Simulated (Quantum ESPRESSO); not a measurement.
# puckered GeS, 1 layer, stepped through strain along the second axis, part 6 of 7

Wanted: a table for puckered GeS, 1 layer against strain along the second axis, and what can be fitted to it.

Quantum ESPRESSO 7.5; plane-wave DFT, PBE, GBRV ultrasoft pseudopotentials.

So far. Step 3 (Relaxation with pw.x, -4 %): The relaxation lowers the energy by 1 meV an atom. Step 6 (Bands along a path, -4 %): Along this path the valence top lies near X and the conduction bottom near Y.

### 9. Relaxation with pw.x, 3 %

Input file m7.relax.in:

```
&control
  prefix = 'm7.relax'
  outdir = './out'
  pseudo_dir = './pseudo'
  nstep = 40
  forc_conv_thr = 0.0003
  calculation = 'relax'
  tstress = .true.
/
&system
  ibrav = 0
  nat = 4
  ntyp = 2
  ecutwfc = 50
  ecutrho = 250
  occupations = 'smearing'
  smearing = 'fd'
  degauss = 0.002
/
&electrons
  conv_thr = 1e-09
  mixing_beta = 0.4
  electron_maxstep = 120
  mixing_mode = 'plain'
/
&ions
/
ATOMIC_SPECIES
  Ge  72.6300  ge_pbe_v1.4.uspp.F.UPF
  S   32.0600  s_pbe_v1.4.uspp.F.UPF
CELL_PARAMETERS angstrom
  4.51461824500000 0.00000000000000 0.00000000000000
  0.00000000000000 3.74960480236000 0.00000000000000
  0.00000000000000 0.00000000000000 17.44000000000000
ATOMIC_POSITIONS crystal
  Ge  0.068135627500 0.000000000000 0.426337155400
  S   0.431864372500 0.500000000000 0.439249835700
  S   0.931864372500 0.000000000000 0.560750164300
  Ge  0.568135627500 0.500000000000 0.573662844600
K_POINTS automatic
  8 8 1 0 0 0
```

Launch:

```sh
$ OMP_NUM_THREADS=1 mpirun -n 4 pw.x -nk 4 -in m7.relax.in > m7.relax.out
```

The log of the run:

```text
[banner, memory and clock lines left out]
Program PWSCF v.7.5 starts
[...]
Message from routine setup:
[...]
number of electrons       =        40.00
     number of Kohn-Sham states=           24
     kinetic-energy cutoff     =      50.0000  Ry
     charge density cutoff     =     250.0000  Ry
[...]
number of k points=    25  Fermi-Dirac smearing, width (Ry)=  0.0020
[...]
Dense  grid:   132977 G-vectors     FFT dimensions: (  48,  36, 180)
[...]
negative rho (up, down):  1.744E-04 0.000E+00
     Starting wfcs are   26 randomized atomic wfcs
[...]
negative rho (up, down):  2.251E-04 0.000E+00
[...]
estimated scf accuracy    <       0.15611573 Ry
[...]
negative rho (up, down):  2.667E-04 0.000E+00
[...]
estimated scf accuracy    <       0.01609398 Ry
[...]
negative rho (up, down):  3.202E-04 0.000E+00
[...]
estimated scf accuracy    <       0.00427542 Ry
[...]
negative rho (up, down):  3.403E-04 0.000E+00
[...]
estimated scf accuracy    <       0.00027825 Ry
[...]
negative rho (up, down):  3.478E-04 0.000E+00
[...]
estimated scf accuracy    <       0.00002408 Ry
[...]
negative rho (up, down):  3.526E-04 0.000E+00
[...]
estimated scf accuracy    <       0.00000151 Ry
[...]
negative rho (up, down):  3.554E-04 0.000E+00
[...]
estimated scf accuracy    <       0.00000044 Ry
[...]
negative rho (up, down):  3.570E-04 0.000E+00
[...]
estimated scf accuracy    <       0.00000012 Ry
[...]
negative rho (up, down):  3.581E-04 0.000E+00
[...]
estimated scf accuracy    <       0.00000001 Ry
[...]
negative rho (up, down):  3.588E-04 0.000E+00
[...]
estimated scf accuracy    <          1.7E-09 Ry
[...]
negative rho (up, down):  3.599E-04 0.000E+00
[...]
the Fermi energy is    -0.5447 ev
!    total energy              =    -475.56505197 Ry
     estimated scf accuracy    <          3.6E-11 Ry
     smearing contrib. (-TS)   =      -0.00000000 Ry
     internal energy E=F+TS    =    -475.56505197 Ry
[...]
one-electron contribution =   -1293.57089191 Ry
     hartree contribution      =     665.76058489 Ry
     xc contribution           =    -133.21138493 Ry
     ewald contribution        =     285.45663998 Ry
     convergence has been achieved in  11 iterations
     negative rho (up, down):  3.599E-04 0.000E+00
[...]
Total force =     0.008817     Total SCF correction =     0.000017
[...]
negative rho (up, down):  3.599E-04 0.000E+00
[...]
negative rho (up, down):  3.619E-04 0.000E+00
[...]
negative rho (up, down):  3.615E-04 0.000E+00
[...]
estimated scf accuracy    <       0.00000420 Ry
[...]
negative rho (up, down):  3.613E-04 0.000E+00
[...]
estimated scf accuracy    <       0.00000058 Ry
[...]
negative rho (up, down):  3.610E-04 0.000E+00
[...]
estimated scf accuracy    <       0.00000013 Ry
[...]
negative rho (up, down):  3.609E-04 0.000E+00
[...]
estimated scf accuracy    <       0.00000001 Ry
[...]
negative rho (up, down):  3.609E-04 0.000E+00
[...]
estimated scf accuracy    <          3.4E-09 Ry
[...]
negative rho (up, down):  3.609E-04 0.000E+00
[...]
the Fermi energy is    -0.5420 ev
!    total energy              =    -475.56512182 Ry
     estimated scf accuracy    <          2.3E-10 Ry
     smearing contrib. (-TS)   =      -0.00000000 Ry
     internal energy E=F+TS    =    -475.56512182 Ry
[...]
one-electron contribution =   -1294.43062403 Ry
     hartree contribution      =     666.18680843 Ry
     xc contribution           =    -133.21476286 Ry
     ewald contribution        =     285.89345664 Ry
     convergence has been achieved in   6 iterations
     negative rho (up, down):  3.609E-04 0.000E+00
[...]
Total force =     0.006958     Total SCF correction =     0.000093
[...]
negative rho (up, down):  3.609E-04 0.000E+00
[...]
negative rho (up, down):  3.631E-04 0.000E+00
[...]
negative rho (up, down):  3.627E-04 0.000E+00
[...]
estimated scf accuracy    <       0.00000512 Ry
[...]
negative rho (up, down):  3.625E-04 0.000E+00
[...]
estimated scf accuracy    <       0.00000071 Ry
[...]
negative rho (up, down):  3.622E-04 0.000E+00
[...]
estimated scf accuracy    <       0.00000015 Ry
[...]
negative rho (up, down):  3.621E-04 0.000E+00
[...]
estimated scf accuracy    <       0.00000001 Ry
[...]
negative rho (up, down):  3.621E-04 0.000E+00
[...]
estimated scf accuracy    <          4.0E-09 Ry
[...]
negative rho (up, down):  3.621E-04 0.000E+00
[...]
estimated scf accuracy    <          3.2E-10 Ry
[...]
negative rho (up, down):  3.621E-04 0.000E+00
[...]
estimated scf accuracy    <          4.1E-11 Ry
[...]
negative rho (up, down):  3.621E-04 0.000E+00
[...]
estimated scf accuracy    <          5.7E-11 Ry
[...]
negative rho (up, down):  3.621E-04 0.000E+00
[...]
the Fermi energy is    -0.5390 ev
!    total energy              =    -475.56518011 Ry
     estimated scf accuracy    <          1.1E-12 Ry
     smearing contrib. (-TS)   =      -0.00000000 Ry
     internal energy E=F+TS    =    -475.56518011 Ry
[...]
one-electron contribution =   -1295.37266050 Ry
     hartree contribution      =     666.65365618 Ry
     xc contribution           =    -133.21845229 Ry
     ewald contribution        =     286.37227650 Ry
     convergence has been achieved in   9 iterations
     negative rho (up, down):  3.621E-04 0.000E+00
[...]
Total force =     0.005014     Total SCF correction =     0.000007
[...]
negative rho (up, down):  3.621E-04 0.000E+00
[...]
negative rho (up, down):  3.653E-04 0.000E+00
[...]
negative rho (up, down):  3.646E-04 0.000E+00
[...]
estimated scf accuracy    <       0.00001124 Ry
[...]
negative rho (up, down):  3.644E-04 0.000E+00
[...]
estimated scf accuracy    <       0.00000157 Ry
[...]
negative rho (up, down):  3.639E-04 0.000E+00
[...]
estimated scf accuracy    <       0.00000034 Ry
[...]
negative rho (up, down):  3.638E-04 0.000E+00
[...]
estimated scf accuracy    <       0.00000003 Ry
[...]
negative rho (up, down):  3.638E-04 0.000E+00
[...]
estimated scf accuracy    <          5.4E-09 Ry
[...]
negative rho (up, down):  3.638E-04 0.000E+00
[...]
estimated scf accuracy    <          7.2E-10 Ry
[...]
negative rho (up, down):  3.638E-04 0.000E+00
[...]
estimated scf accuracy    <          1.3E-10 Ry
[...]
negative rho (up, down):  3.639E-04 0.000E+00
[...]
estimated scf accuracy    <          1.3E-10 Ry
[...]
negative rho (up, down):  3.639E-04 0.000E+00
[...]
the Fermi energy is    -0.5344 ev
!    total energy              =    -475.56523094 Ry
     estimated scf accuracy    <          5.3E-12 Ry
     smearing contrib. (-TS)   =      -0.00000000 Ry
     internal energy E=F+TS    =    -475.56523094 Ry
[...]
one-electron contribution =   -1296.78324400 Ry
     hartree contribution      =     667.35274110 Ry
     xc contribution           =    -133.22396467 Ry
     ewald contribution        =     287.08923663 Ry
     convergence has been achieved in   9 iterations
     negative rho (up, down):  3.639E-04 0.000E+00
[...]
Total force =     0.002021     Total SCF correction =     0.000016
[...]
negative rho (up, down):  3.639E-04 0.000E+00
[...]
negative rho (up, down):  3.662E-04 0.000E+00
[...]
negative rho (up, down):  3.657E-04 0.000E+00
[...]
estimated scf accuracy    <       0.00000506 Ry
[...]
negative rho (up, down):  3.655E-04 0.000E+00
[...]
estimated scf accuracy    <       0.00000070 Ry
[...]
negative rho (up, down):  3.652E-04 0.000E+00
[...]
estimated scf accuracy    <       0.00000015 Ry
[...]
negative rho (up, down):  3.651E-04 0.000E+00
[...]
estimated scf accuracy    <       0.00000001 Ry
[...]
negative rho (up, down):  3.651E-04 0.000E+00
[...]
estimated scf accuracy    <          4.6E-09 Ry
[...]
negative rho (up, down):  3.651E-04 0.000E+00
[...]
estimated scf accuracy    <          3.4E-10 Ry
[...]
negative rho (up, down):  3.651E-04 0.000E+00
[...]
estimated scf accuracy    <          2.8E-11 Ry
[...]
negative rho (up, down):  3.651E-04 0.000E+00
[...]
estimated scf accuracy    <          3.4E-11 Ry
[...]
negative rho (up, down):  3.651E-04 0.000E+00
[...]
the Fermi energy is    -0.5311 ev
!    total energy              =    -475.56524080 Ry
     estimated scf accuracy    <          4.5E-13 Ry
     smearing contrib. (-TS)   =      -0.00000000 Ry
     internal energy E=F+TS    =    -475.56524080 Ry
[...]
one-electron contribution =   -1297.73574167 Ry
     hartree contribution      =     667.82473825 Ry
     xc contribution           =    -133.22765006 Ry
     ewald contribution        =     287.57341269 Ry
     convergence has been achieved in   9 iterations
     negative rho (up, down):  3.651E-04 0.000E+00
[...]
Total force =     0.000298     Total SCF correction =     0.000003
[...]
negative rho (up, down):  3.651E-04 0.000E+00
[...]
```

Elapsed: 3.4 min, on 4 MPI ranks of Arm Neoverse V1, shared host; peak memory 0.96 GiB; 13 min of CPU time.

Relaxation path:

```
step  energy less that of the first step (eV)  largest force (eV/Å)
   1                                   0.0000                0.1326
   2                                  -0.0010                0.1048
   3                                  -0.0017                0.0761
   4                                  -0.0024                0.0316
   5                                  -0.0026                0.0045
```

The atoms that moved most (Å):

```
atom      dx     dy      dz  length
 Ge1   0.008  0.000   0.011   0.013
 Ge4   0.008  0.000  -0.011   0.013
  S3  -0.008  0.000  -0.004   0.009
  S2  -0.008  0.000   0.004   0.009
```

Final coordinates:

```cif
data_structure
_symmetry_space_group_name_H-M 'P 1'
_symmetry_Int_Tables_number 1
_cell_length_a 4.5146
_cell_length_b 3.7496
_cell_length_c 17.4400
_cell_angle_alpha 90.000
_cell_angle_beta 90.000
_cell_angle_gamma 90.000
_cell_volume 295.22
loop_
_atom_site_label
_atom_site_type_symbol
_atom_site_fract_x
_atom_site_fract_y
_atom_site_fract_z
_atom_site_occupancy
Ge1 Ge 0.06992 0.00000 0.42694 1
S2 S 0.43008 0.50000 0.43946 1
S3 S 0.93008 0.00000 0.56054 1
Ge4 Ge 0.56992 0.50000 0.57306 1
```

Numbers from this step:

- free energy: -6470.3947 eV
- Fermi energy: -0.5311 eV

### 10. Ground state, 3 %

Input file m7.scf.in:

```
&control
  prefix = 'm7.scf'
  outdir = './out'
  pseudo_dir = './pseudo'
  calculation = 'scf'
  tprnfor = .true.
/
&system
  ibrav = 0
  nat = 4
  ntyp = 2
  ecutwfc = 40
  ecutrho = 200
  occupations = 'smearing'
  smearing = 'fd'
  degauss = 0.002
  nbnd = 24
/
&electrons
  conv_thr = 1e-09
  mixing_beta = 0.4
  electron_maxstep = 120
  mixing_mode = 'plain'
/
ATOMIC_SPECIES
  Ge  72.6300  ge_pbe_v1.4.uspp.F.UPF
  S   32.0600  s_pbe_v1.4.uspp.F.UPF
CELL_PARAMETERS angstrom
  4.51461824500000 0.00000000000000 0.00000000000000
  0.00000000000000 3.74960480236000 0.00000000000000
  0.00000000000000 0.00000000000000 17.44000000000000
ATOMIC_POSITIONS crystal
  Ge  0.069920476100 0.000000000000 0.426943188200
  S   0.430079523900 0.500000000000 0.439456101000
  S   0.930079523900 0.000000000000 0.560543899000
  Ge  0.569920476100 0.500000000000 0.573056811800
K_POINTS automatic
  8 8 1 0 0 0
```

Launch:

```sh
$ OMP_NUM_THREADS=1 mpirun -n 4 pw.x -nk 4 -in m7.scf.in > m7.scf.out
```

The log of the run:

```text
[banner, memory and clock lines left out]
Program PWSCF v.7.5 starts
[...]
Message from routine setup:
[...]
number of electrons       =        40.00
     number of Kohn-Sham states=           24
     kinetic-energy cutoff     =      40.0000  Ry
     charge density cutoff     =     200.0000  Ry
[...]
number of k points=    25  Fermi-Dirac smearing, width (Ry)=  0.0020
[...]
Dense  grid:    95061 G-vectors     FFT dimensions: (  40,  32, 150)
[...]
negative rho (up, down):  2.437E-04 0.000E+00
     Starting wfcs are   26 randomized atomic wfcs
[...]
negative rho (up, down):  1.153E-04 0.000E+00
[...]
estimated scf accuracy    <       0.15200152 Ry
[...]
negative rho (up, down):  4.573E-05 0.000E+00
[...]
estimated scf accuracy    <       0.01587455 Ry
[...]
negative rho (up, down):  8.026E-05 0.000E+00
[...]
estimated scf accuracy    <       0.00421740 Ry
[...]
negative rho (up, down):  6.861E-05 0.000E+00
[...]
estimated scf accuracy    <       0.00026159 Ry
[...]
negative rho (up, down):  5.698E-05 0.000E+00
[...]
estimated scf accuracy    <       0.00002349 Ry
[...]
negative rho (up, down):  5.462E-05 0.000E+00
[...]
estimated scf accuracy    <       0.00000138 Ry
[...]
negative rho (up, down):  5.585E-05 0.000E+00
[...]
estimated scf accuracy    <       0.00000041 Ry
[...]
negative rho (up, down):  5.771E-05 0.000E+00
[...]
estimated scf accuracy    <       0.00000011 Ry
[...]
negative rho (up, down):  5.922E-05 0.000E+00
[...]
estimated scf accuracy    <       0.00000002 Ry
[...]
negative rho (up, down):  6.029E-05 0.000E+00
[...]
estimated scf accuracy    <          4.1E-09 Ry
[...]
negative rho (up, down):  6.209E-05 0.000E+00
[...]
the Fermi energy is    -0.5307 ev
!    total energy              =    -475.56437787 Ry
     estimated scf accuracy    <          7.3E-10 Ry
     smearing contrib. (-TS)   =      -0.00000000 Ry
     internal energy E=F+TS    =    -475.56437787 Ry
[...]
one-electron contribution =   -1297.73721727 Ry
     hartree contribution      =     667.82811478 Ry
     xc contribution           =    -133.22868809 Ry
     ewald contribution        =     287.57341271 Ry
     convergence has been achieved in  11 iterations
     negative rho (up, down):  6.209E-05 0.000E+00
[...]
Total force =     0.000419     Total SCF correction =     0.000111
[...]
```

The job ended after 36 s (4 MPI ranks; peak memory 0.71 GiB; 2.4 min of CPU time).

Numbers from this step:

- free energy: -6470.3830 eV
- Fermi energy: -0.5307 eV
- valence top, on the run's zero: -1.720 eV
- conduction bottom, on the run's zero: 0.1825 eV
- gap by band count: 1.903 eV

(Part 6 of 7 ends here.)

[Logs are printed without paths, hosts, clocks, repeated set-up lines and the standing remarks that a program may print on its own settings, such as how far it seeks lower states.]

[Hosts, paths, dates, database ids (printed as entryN), source tags and the programs' standing remarks are cut or masked in the printed files.]

[Maps of the electrostatic potential energy from the unnamed code leave out the sawtooth potential of an applied field or a dipole correction, so their vacuum need not be flat; planar profiles and work functions include it.]
